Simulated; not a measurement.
# HfN (Fm-3m): a volume series of phonon spectra, part 2 of 3

Wanted: mode Grüneisen parameters of HfN and a free-energy fit over volumes.

DFT PBEsol, scalar-relativistic, plane waves, PAW; PAW set soft_1.

So far. Step 2 (A first coarse run): The start is under -1.6 GPa at this level and looks like a metal on this mesh. Step 4 (Tight relaxation): The residual pressure is -7.0e-4 GPa, small enough for phonons.

The database entry behind the starting cell differs from later determinations by our own check (about 0.3 % short), so it need not match the best structure at ambient conditions.

## Step 5: Phonons, V/V0 1

Phonons at this volume give one point of F(V, T); meshes stay fixed along the series.

The input, input.yaml:

```yaml
crystal:
  lattice:
    - [0.0, 2.2508145434, 2.2508145434]
    - [2.2508145434, 0.0, 2.2508145434]
    - [2.2508145434, 2.2508145434, 0.0]
  atoms:
    - { symbol: Hf, position: [0.0, 0.0, 0.0] }
    - { symbol: "N", position: [0.5, 0.5, 0.5] }
kpoints:
  mp_grid: { grid: [16, 16, 16] }
hamiltonian:
  xc: pbesol
  pseudopotentials: { kind: paw, paw: { folder: soft_1 }, xc_functional: pbe }
scf:
  occupations: { method: methfessel_paxton, width: 0.2 }
  lower_state_search: "off"
output:
  eigenvalues: true
phonons:
  method: dfpt
  qmesh: [4, 4, 4]
  temperatures: { t_max: 1000, t_step: 50 }
  qpath:
    path:
      - [[0.0, 0.0, 0.0], [0.5, 0.0, 0.5], [0.625, 0.25, 0.625]]
      - [[0.375, 0.375, 0.75], [0.0, 0.0, 0.0], [0.5, 0.5, 0.5], [0.5, 0.25, 0.75], [0.5, 0.0, 0.5]]
    npoints: 10
```

Launch:

```sh
dft run input.yaml --threads 8 --pin off --max-ram 16384MiB --backend cpu --events-out ev --progress --plain --runs-dir out
```

Numbers of over 12 decimals in the logs are rounded to 6 here.

The program printed:

```text
[...]
Crystal: 2 atoms, lattice volume = 22.806 Å³
Basis set: ecut = 420 eV, 459 PW (Γ), exchange–correlation on 48×48×48 points (8 copies of the dense FFT grid, shifted against one another)
Bands: 20, of which v1, the nominal top of the filled ones, is band 16 counted from 1 (15 counted from 0)
Symmetry: 48 space group operations
k-points: 145 of 4096
[...]
SCF iter   1: F=—  HF=-15981.050459 eV  |F-HF|=—  |Δ(HF+E_count)|=         —  Δρ=4.66e-2  dr2=2.54e-1  ethr=3.10e-3  ⟨swp⟩=4.8  Hψ=12361  notcnv=0
[...]
SCF iter  11: F=-15981.023147 eV  HF=-15981.023147 eV  |F-HF|=1.82e-12  |Δ(HF+E_count)|=  3.46e-11  S|Δr|=    0.00e0  Δρ=1.05e-7  dr2=3.21e-12  ethr=1.00e-12  ⟨swp⟩=8.7  Hψ=17275  notcnv=0
SCF 1 converged in 11 iterations: F = -15981.023147 eV  dr2 = 3.21e-12
[...]
phonons: the bands overlap, so this run is a metal and interpolates without the dipole-dipole term. If the crystal is really an insulator or semiconductor, its LO-TO splitting is missing
NSCF: frozen V_eff on 145 k-points
[...]
DFPT response loops at q = (0, 0, 0) (fractional): preconditioner auto → Kerker (q_TF=auto, 2.872 Å⁻¹) (partly filled bands, converged f_vac=0.000); β = 1.00, the filter's whole step (`scf.mixing.beta` (0.50) is not read by the response loops under this deck's `scf.mixing.preconditioner`; to damp them name `kerker` or `kerker_dos`, under which they read `scf.mixing.beta`, and type it under 1.00, their step now; both keys bind the ground state too); Broyden in place of MSR1
[...]
SCF converged after 11 iterations
[...]
Free energy (F): -15981.023147 eV
[...]
Internal energy: -15981.023137 eV  (E = F + TS)
E sigma→0 (E₀):  -15981.023145 eV
Entropy (-TS):   -0.000010 eV (-0.005 meV/atom)
Fermi energy:    22.253508 eV
[...]
--- Band table (eV; the first three rows and the last of 145) ---
  k-point 0: bands = [... 12 lower, 19.3456, 19.3456, 19.3456, 21.8490, 21.8490, 21.8490, 24.1253, 24.1969]
  k-point 1: bands = [... 12 lower, 18.9244, 19.0928, 19.0928, 21.9781, 21.9902, 21.9902, 24.4178, 24.5138]
  k-point 2: bands = [... 12 lower, 17.9912, 18.5125, 18.5125, 22.1954, 22.3563, 22.3563, 25.1606, 25.3314]
  k-point 144: bands = [... 12 lower, 16.0784, 16.7556, 16.7556, 23.3966, 23.3966, 27.8742, 27.8955, 28.4717]
--- Phonons (Γ-DFPT): 2 representative perturbations + reference (Σ response iterations 6) ---
  ASR residual: 5.900e-5 → 0.000e0 eV/Å²; symmetrization residual: 2.448e-6 eV/Å²
  ASR residual per site (eV/Å²): 3.10e-5 5.90e-5
  Γ frequencies (cm⁻¹): 0.00 0.00 0.00 502.20 502.20 502.20
--- Phonons (arbitrary-q DFPT): 8 irreducible q on the 4×4×4 mesh ---
  q = [0.0000, 0.0000, 0.0000] (star 1, of the zone-centre solve; hermiticity 4.06e-7, symmetrization 4.22e-12): -0.00 -0.00 -0.00 502.20 502.20 502.20
  q = [0.0000, 0.0000, 0.2500] (star 8, 2 solved perturbations on 2176 of 4096 k-point pairs; hermiticity 9.18e-8, symmetrization 2.27e-12): 98.14 98.14 152.32 508.66 531.01 531.01
[...]
q = [0.0000, 0.2500, 0.2500] (star 6, 4 solved perturbations in 3616 linear systems a pass and spin channel, the states on 1160 of 4096 k-point pairs; hermiticity 2.50e-7, symmetrization 8.45e-13): 107.10 107.10 139.59 490.26 490.26 539.98
[...]
sum rule: each row above includes the acoustic sum rule's correction from the zone centre's row sums; it moved no ω² by more than (1.07 cm⁻¹)²
  mesh force constants: q→R imaginary residual 3.47e-18; ASR residual 5.900e-5 → 0.000e0 eV/Å²; symmetrization residual 1.066e-14 eV/Å²
  interpolated dispersion: 62 rows × 6 modes
  density of states and harmonic sums: on the 24×24×24 q-mesh, interpolated from the force constants of a 4×4×4 supercell (no non-analytic term)
  largest difference from the sums on the solved wave vectors: F 1.13e-2 eV, S 1.53e-5 and C_V 4.02e-6 eV/K
  zero-point energy: 0.120306 eV/cell   skipped modes (ω ≤ 0): 3   left out of the sums: 3.62e-5 of the cell's modes: C_V's classical limit lies that fraction below 3 k_B per atom; for a crystal, a wire or a layer, F and S can be off by more, and a phonons.interpolated_qmesh denser along its periods is the remedy for the sampling
```

Run time: 4.6 min. Hardware: 8 threads of Arm Neoverse V1, shared host; peak memory 4.9 GiB; 34 min of CPU time.

Numbers from this step:

- Γ frequencies: 0, 0, 0, 502.2, 502.2, 502.2 cm⁻¹ (negative: imaginary)
- lowest frequency on the path: 0 cm⁻¹
- zero-point energy: 0.1203 eV/cell
- point group: m-3m
- highest frequency: 545.4 cm⁻¹
- Debye temperature from the second moment: 698 K

No LO-TO term. Phonon branches along the path, in cm⁻¹:

| point | branch 1 | branch 2 | branch 3 | branch 4 | branch 5 | branch 6 |
| --- | --- | --- | --- | --- | --- | --- |
| Γ | 0 | 0 | 0 | 502 | 502 | 502 |
| halfway | 107 | 107 | 140 | 490 | 490 | 540 |
| X | 147 | 147 | 167 | 486 | 514 | 514 |
| halfway | 144 | 153 | 160 | 478 | 515 | 521 |
| U | 135 | 148 | 159 | 464 | 519 | 534 |
| jump to K | 135 | 148 | 159 | 464 | 519 | 534 |
| halfway | 103 | 121 | 154 | 485 | 528 | 545 |
| Γ | 0 | 0 | 0 | 502 | 502 | 502 |
| halfway | 98 | 98 | 152 | 509 | 531 | 531 |
| L | 120 | 120 | 146 | 513 | 532 | 532 |
| halfway | 124 | 130 | 159 | 502 | 503 | 541 |
| W | 119 | 158 | 158 | 484 | 484 | 520 |
| halfway | 134 | 157 | 162 | 474 | 514 | 519 |
| X | 147 | 147 | 167 | 486 | 514 | 514 |

The phonon branches as a text plot (rows in cm⁻¹):

```
    534 |  ******       ************       **************
    511 |**      **********       *********************  ********
    488 |  ******   ****       ******                  *****   **
    466 |               *******                             ***
    443 |
    420 |
    398 |
    375 |
    352 |
    329 |
    307 |
    284 |
    261 |
    239 |
    216 |
    193 |
    170 |           ****  *                  *         **  ******
    148 |      *******************          * *******************
    125 |   *** *         ******* **       *  ****************
    102 |      *               ***  *     * **
     80 |  * **                  ***     * *
     57 | * *                       **    *
     34 | **                         *  **
     11 |*                            ***
         Γ           X  U|K            Γ         L        W     X
```

The phonon density of states has structure finer than the step of the table below, so its rows give means over 20 cm⁻¹, whole bins alone (the curve runs from 2.5 to 548 cm⁻¹). Peaks (cm⁻¹: height): 122.5: 0.0731, 157.5: 0.0921, 512.5: 0.0564, 527.5: 0.0568, 537.5: 0.0576.

Tetrahedra on 24 24 24, mean over bins of 5 cm⁻¹. Phonon density of states against wavenumber; means over each step:

| wavenumber (cm⁻¹) | phonon density of states (1/cm⁻¹/cell) |
| --- | --- |
| 20 | 1.9e-4 |
| 40 | 7.9e-4 |
| 60 | 0.00196 |
| 80 | 0.00414 |
| 100 | 0.0108 |
| 120 | 0.0476 |
| 140 | 0.0373 |
| 160 | 0.0472 |
| 180 | 1.6e-5 |
| 200 | 0 |
| 220 | 0 |
| 240 | 0 |
| 260 | 0 |
| 280 | 0 |
| 300 | 0 |
| 320 | 0 |
| 340 | 0 |
| 360 | 0 |
| 380 | 0 |
| 400 | 0 |
| 420 | 0 |
| 440 | 0 |
| 460 | 0.00273 |
| 480 | 0.0183 |
| 500 | 0.0412 |
| 520 | 0.0507 |

Harmonic. Thermo, by row:

| T (K) | F_vib (meV/atom) | S (J/mol-atom/K) | C_V (J/mol-atom/K) |
| --- | --- | --- | --- |
| 0 | 60.15 | 0 | 0 |
| 50 | 59.96 | 1.577 | 4.271 |
| 100 | 57.9 | 6.431 | 9.652 |
| 150 | 53.36 | 11.02 | 13.11 |
| 200 | 46.55 | 15.2 | 15.99 |
| 250 | 37.67 | 19.02 | 18.18 |
| 300 | 26.9 | 22.48 | 19.75 |
| 350 | 14.43 | 25.61 | 20.87 |
| 400 | 0.41 | 28.45 | 21.68 |
| 450 | -15.01 | 31.04 | 22.29 |
| 500 | -31.72 | 33.41 | 22.74 |
| 550 | -49.61 | 35.6 | 23.09 |
| 600 | -68.59 | 37.62 | 23.37 |
| 650 | -88.58 | 39.5 | 23.59 |
| 700 | -109.5 | 41.26 | 23.77 |
| 750 | -131.3 | 42.9 | 23.91 |
| 800 | -153.9 | 44.45 | 24.03 |
| 850 | -177.4 | 45.91 | 24.13 |
| 900 | -201.5 | 47.29 | 24.22 |
| 950 | -226.4 | 48.6 | 24.29 |
| 1000 | -251.9 | 49.85 | 24.35 |

The modes has structure finer than the step of the table below, so its rows give means over 20 cm⁻¹, whole bins alone (the curve runs from -10 to 572 cm⁻¹). Peaks (cm⁻¹: height): Hf 121.7: 0.0591, 158.3: 0.0687; N 524.2: 0.0509.

Phonopy on the run's constants, 21x21x21 mesh, Gaussian sigma 4.2 cm⁻¹. The modes by wavenumber; means over each step; values in 1/cm⁻¹/cell:

| wavenumber (cm⁻¹) | Hf | N |
| --- | --- | --- |
| 0 | 1.7e-5 | 0 |
| 20 | 1.8e-4 | 1.4e-5 |
| 40 | 7.8e-4 | 5.3e-5 |
| 60 | 0.00189 | 1.2e-4 |
| 80 | 0.00397 | 1.9e-4 |
| 100 | 0.0110 | 2.9e-4 |
| 120 | 0.0459 | 5.3e-4 |
| 140 | 0.0378 | 6.9e-4 |
| 160 | 0.0454 | 6.9e-4 |
| 180 | 5.0e-4 | 8.2e-6 |
| 200 | 0 | 0 |
| 220 | 0 | 0 |
| 240 | 0 | 0 |
| 260 | 0 | 0 |
| 280 | 0 | 0 |
| 300 | 0 | 0 |
| 320 | 0 | 0 |
| 340 | 0 | 0 |
| 360 | 0 | 0 |
| 380 | 0 | 0 |
| 400 | 0 | 0 |
| 420 | 0 | 0 |
| 440 | 0 | 1.3e-6 |
| 460 | 9.4e-5 | 0.00310 |
| 480 | 5.3e-4 | 0.0180 |
| 500 | 0.00109 | 0.0393 |
| 520 | 6.6e-4 | 0.0497 |
| 540 | 2.2e-4 | 0.0368 |
| 560 | 2.6e-6 | 5.8e-4 |

No LO-TO term. The modes at Γ (shares of kinetic energy by element, %):

| mode | frequency (cm⁻¹) | symmetry | Hf % | N % |
| --- | --- | --- | --- | --- |
| 1 | 0.0 | T1u | 93 | 7 |
| 2 | 0.0 | T1u | 93 | 7 |
| 3 | 0.0 | T1u | 93 | 7 |
| 4 | 502.2 | T1u | 7 | 93 |
| 5 | 502.2 | T1u | 7 | 93 |
| 6 | 502.2 | T1u | 7 | 93 |

Displacements in mode 5 (502.2 cm⁻¹), the largest set to 1:
```
Hf1  0.00 -0.04 -0.08
N2   0.00  0.47  1.00
```

No mode is imaginary beyond numerical noise at the solved wavevectors.

## Step 6: A cell at another volume, V/V0 1.015

Symmetry fixes every atom, so a single point at the scaled cell gives the energy and pressure of this member.

input.yaml, the sections that differ from step 5:

```yaml
crystal:
  lattice:
    - [0.0, 2.26201281, 2.26201281]
    - [2.26201281, 0.0, 2.26201281]
    - [2.26201281, 2.26201281, 0.0]
  atoms:
    - { symbol: Hf, position: [0.0, 0.0, 0.0] }
    - { symbol: "N", position: [0.5, 0.5, 0.5] }
output:
  forces: true
  stress: true
  eigenvalues: true
# kpoints, hamiltonian, scf: as in step 5
# phonons: removed
```

The program printed:

```text
[...]
Crystal: 2 atoms, lattice volume = 23.148 Å³
Basis set: ecut = 420 eV, 459 PW (Γ), exchange–correlation on 48×48×48 points (8 copies of the dense FFT grid, shifted against one another)
Bands: 20, of which v1, the nominal top of the filled ones, is band 16 counted from 1 (15 counted from 0)
Symmetry: 48 space group operations
[...]
k-points: 145 of 4096
[...]
SCF iter   1: F=—  HF=-15981.042678 eV  |F-HF|=—  |Δ(HF+E_count)|=         —  Δρ=4.61e-2  dr2=2.40e-1  ethr=3.10e-3  ⟨swp⟩=4.8  Hψ=12298  notcnv=0
[...]
SCF iter   9: F=-15981.018712 eV  HF=-15981.018712 eV  |F-HF|=5.35e-9  |Δ(HF+E_count)|=   2.42e-8  S|Δr|=    0.00e0  Δρ=3.48e-6  dr2=2.83e-9  ethr=3.23e-10  ⟨swp⟩=7.1  Hψ=14106  notcnv=0
SCF 1 converged in 9 iterations: F = -15981.018712 eV  dr2 = 2.83e-9
[...]
SCF converged after 9 iterations
[...]
Free energy (F): -15981.018712 eV
[...]
Internal energy: -15981.018770 eV  (E = F + TS)
E sigma→0 (E₀):  -15981.018727 eV
Entropy (-TS):   0.000057 eV (0.029 meV/atom)
Fermi energy:    21.915164 eV
[...]
--- Stress (GPa, compression-positive) ---
       -4.099902       0.000000      -0.000000
        0.000000      -4.099902      -0.000000
        0.000000       0.000000      -4.099902
  P = ⅓ Tr σ = -4.0999 GPa (-40.999 kbar)
--- Band table (eV; the first three rows and the last of 145) ---
  k-point 0: bands = [... 12 lower, 19.0194, 19.0194, 19.0194, 21.5217, 21.5217, 21.5217, 23.6458, 23.8255]
  k-point 1: bands = [... 12 lower, 18.6008, 18.7722, 18.7722, 21.6465, 21.6600, 21.6600, 23.9407, 24.1354]
  k-point 2: bands = [... 12 lower, 17.6747, 18.2039, 18.2039, 21.8549, 22.0195, 22.0195, 24.6866, 24.9362]
  k-point 144: bands = [... 12 lower, 15.7989, 16.4409, 16.4409, 23.0393, 23.0393, 27.4109, 27.4228, 27.9969]
```

Wall time 1.8 s (8 threads); peak memory 0.38 GiB; 6.8 s of CPU time.

This step gave:

| Item | Value |
| --- | --- |
| pressure | -4.100 GPa |
| volume per atom | 11.57 Å³/atom |

The run ends at a pressure of -4.10 GPa.

## Step 7: Lattice dynamics at this volume, V/V0 1.015

Phonons at this volume give one point of F(V, T); meshes stay fixed along the series.

input.yaml, as its differences from that of step 6:

```diff
@@ -17,4 +17,11 @@
 output:
-  forces: true
-  stress: true
   eigenvalues: true
+phonons:
+  method: dfpt
+  qmesh: [4, 4, 4]
+  temperatures: { t_max: 1000, t_step: 50 }
+  qpath:
+    path:
+      - [[0.0, 0.0, 0.0], [0.5, 0.0, 0.5], [0.625, 0.25, 0.625]]
+      - [[0.375, 0.375, 0.75], [0.0, 0.0, 0.0], [0.5, 0.5, 0.5], [0.5, 0.25, 0.75], [0.5, 0.0, 0.5]]
+    npoints: 10
```

The program printed:

```text
[...]
Crystal: 2 atoms, lattice volume = 23.148 Å³
Basis set: ecut = 420 eV, 459 PW (Γ), exchange–correlation on 48×48×48 points (8 copies of the dense FFT grid, shifted against one another)
Bands: 20, of which v1, the nominal top of the filled ones, is band 16 counted from 1 (15 counted from 0)
Symmetry: 48 space group operations
k-points: 145 of 4096
[...]
k-point 144: bands = [... 12 lower, 15.7989, 16.4409, 16.4409, 23.0393, 23.0393, 27.4110, 27.4229, 27.9970]
[...]
ASR residual: 1.677e-5 → 0.000e0 eV/Å²; symmetrization residual: 2.232e-6 eV/Å²
  ASR residual per site (eV/Å²): 1.62e-5 1.68e-5
  Γ frequencies (cm⁻¹): 0.00 0.00 0.00 487.87 487.87 487.87
--- Phonons (arbitrary-q DFPT): 8 irreducible q on the 4×4×4 mesh ---
[...]
interpolated dispersion: 62 rows × 6 modes
[...]
[key lines of the parts left out:]
SCF converged after 11 iterations
Free energy (F): -15981.018712 eV
Fermi energy:    21.915187 eV
```

It took 4.6 min on 8 threads; peak memory 5 GiB; 34 min of CPU time.

No LO-TO term. Phonon branches along the path, in cm⁻¹:

| point | branch 1 | branch 2 | branch 3 | branch 4 | branch 5 | branch 6 |
| --- | --- | --- | --- | --- | --- | --- |
| Γ | 0 | 0 | 0 | 488 | 488 | 488 |
| halfway | 106 | 106 | 134 | 476 | 476 | 526 |
| X | 144 | 144 | 163 | 472 | 500 | 500 |
| halfway | 141 | 150 | 157 | 464 | 501 | 507 |
| U | 131 | 145 | 155 | 450 | 505 | 520 |
| jump to K | 131 | 145 | 155 | 450 | 505 | 520 |
| halfway | 98 | 119 | 150 | 470 | 514 | 531 |
| Γ | 0 | 0 | 0 | 488 | 488 | 488 |
| halfway | 95 | 95 | 149 | 494 | 517 | 517 |
| L | 116 | 116 | 140 | 498 | 518 | 518 |
| halfway | 120 | 127 | 154 | 488 | 489 | 527 |
| W | 114 | 156 | 156 | 470 | 470 | 506 |
| halfway | 130 | 154 | 158 | 460 | 500 | 505 |
| X | 144 | 144 | 163 | 472 | 500 | 500 |

The phonon branches as a text plot (rows in cm⁻¹):

```
    521 |  ******       ************       **************
    498 |**      ***********     **********************  ********
    476 | ******* *****         ******                 *****   **
    454 |              *********                           ****
    432 |
    410 |
    388 |
    365 |
    343 |
    321 |
    299 |
    277 |
    255 |
    233 |
    210 |
    188 |
    166 |           **** **                            **********
    144 |      *******************         *************** ******
    122 |   *** *         ***  ** **          ****************
    100 |      *             *****  *     * **
     78 |  * **                  ***     * *
     55 | ***                       **    *
     33 | *                          *  **
     11 |*                            ***
         Γ           X  U|K            Γ         L        W     X
```

No mode is imaginary beyond numerical noise at the solved wavevectors. The highest zone-centre mode (no LO–TO term) moved by -2.9 % for a volume change of +1.5 %.

## Step 8: Single point at a scaled cell, V/V0 0.985

Symmetry fixes every atom, so a single point at the scaled cell gives the energy and pressure of this member.

The cell differs from the one that the last finished run ended in (a 3.199 → 3.167 Å, b 3.199 → 3.167 Å, c 3.199 → 3.167 Å).

input.yaml, the sections that differ from step 7:

```yaml
crystal:
  lattice:
    - [0.0, 2.2395037266, 2.2395037266]
    - [2.2395037266, 0.0, 2.2395037266]
    - [2.2395037266, 2.2395037266, 0.0]
  atoms:
    - { symbol: Hf, position: [0.0, 0.0, 0.0] }
    - { symbol: "N", position: [0.5, 0.5, 0.5] }
output:
  forces: true
  stress: true
  eigenvalues: true
# kpoints, hamiltonian, scf: as in step 7
# phonons: removed
```

The program printed:

```text
[...]
Crystal: 2 atoms, lattice volume = 22.464 Å³
Basis set: ecut = 420 eV, 459 PW (Γ), exchange–correlation on 48×48×48 points (8 copies of the dense FFT grid, shifted against one another)
Bands: 20, of which v1, the nominal top of the filled ones, is band 16 counted from 1 (15 counted from 0)
Symmetry: 48 space group operations
[...]
k-points: 145 of 4096
[...]
--- Band table (eV; the first three rows and the last of 145) ---
  k-point 0: bands = [... 12 lower, 19.6818, 19.6818, 19.6818, 22.1849, 22.1849, 22.1849, 24.5782, 24.5782]
  k-point 1: bands = [... 12 lower, 19.2575, 19.4230, 19.4230, 22.3184, 22.3289, 22.3289, 24.9022, 24.9022]
  k-point 2: bands = [... 12 lower, 18.3171, 18.8306, 18.8306, 22.5452, 22.7018, 22.7018, 25.6491, 25.7375]
  k-point 144: bands = [... 12 lower, 16.3662, 17.0808, 17.0808, 23.7636, 23.7636, 28.3379, 28.3942, 28.9599]
[key lines of the parts left out:]
SCF converged after 8 iterations
Free energy (F): -15981.018476 eV
Fermi energy:    22.600941 eV
P = ⅓ Tr σ = 4.4362 GPa (44.362 kbar)
```

Run time: 0.88 s. Hardware: 8 threads; peak memory 0.38 GiB.

The run ends at a pressure of 4.44 GPa.

## Step 9: Lattice dynamics at this volume, V/V0 0.985

The same q-mesh and k-mesh are kept at every volume, so that much of their error can cancel in the differences.

input.yaml, as its differences from that of step 8:

```diff
@@ -17,4 +17,11 @@
 output:
-  forces: true
-  stress: true
   eigenvalues: true
+phonons:
+  method: dfpt
+  qmesh: [4, 4, 4]
+  temperatures: { t_max: 1000, t_step: 50 }
+  qpath:
+    path:
+      - [[0.0, 0.0, 0.0], [0.5, 0.0, 0.5], [0.625, 0.25, 0.625]]
+      - [[0.375, 0.375, 0.75], [0.0, 0.0, 0.0], [0.5, 0.5, 0.5], [0.5, 0.25, 0.75], [0.5, 0.0, 0.5]]
+    npoints: 10
```

The program printed:

```text
[...]
Crystal: 2 atoms, lattice volume = 22.464 Å³
Basis set: ecut = 420 eV, 459 PW (Γ), exchange–correlation on 48×48×48 points (8 copies of the dense FFT grid, shifted against one another)
Bands: 20, of which v1, the nominal top of the filled ones, is band 16 counted from 1 (15 counted from 0)
Symmetry: 48 space group operations
k-points: 145 of 4096
[...]
k-point 144: bands = [... 12 lower, 16.3662, 17.0808, 17.0808, 23.7636, 23.7636, 28.3380, 28.3943, 28.9600]
[...]
ASR residual: 2.200e-5 → 0.000e0 eV/Å²; symmetrization residual: 2.513e-6 eV/Å²
  ASR residual per site (eV/Å²): 1.14e-5 2.20e-5
  Γ frequencies (cm⁻¹): 0.00 0.00 0.00 516.78 516.78 516.78
--- Phonons (arbitrary-q DFPT): 8 irreducible q on the 4×4×4 mesh ---
[...]
interpolated dispersion: 62 rows × 6 modes
[...]
[key lines of the parts left out:]
SCF converged after 11 iterations
Free energy (F): -15981.018476 eV
Fermi energy:    22.600974 eV
```

Elapsed: 4.6 min, on 8 threads; peak memory 4.9 GiB; 34 min of CPU time.

No mode is imaginary beyond numerical noise at the solved wavevectors. The highest zone-centre mode (no LO–TO term) moved by +2.9 % for a volume change of -1.5 %.

(Continued in part 3 of 3.)

[Logs are printed without paths, hosts, clocks, repeated set-up lines and the standing remarks that a program may print on its own settings, such as how far it seeks lower states.]

[Hosts, paths, dates, database ids (printed as entryN), source tags and the programs' standing remarks are cut or masked in the printed files.]

[A step with changed settings may run another functional than the one named; its input shows which.]

[Of the runs on displaced cells, only some may be shown.]
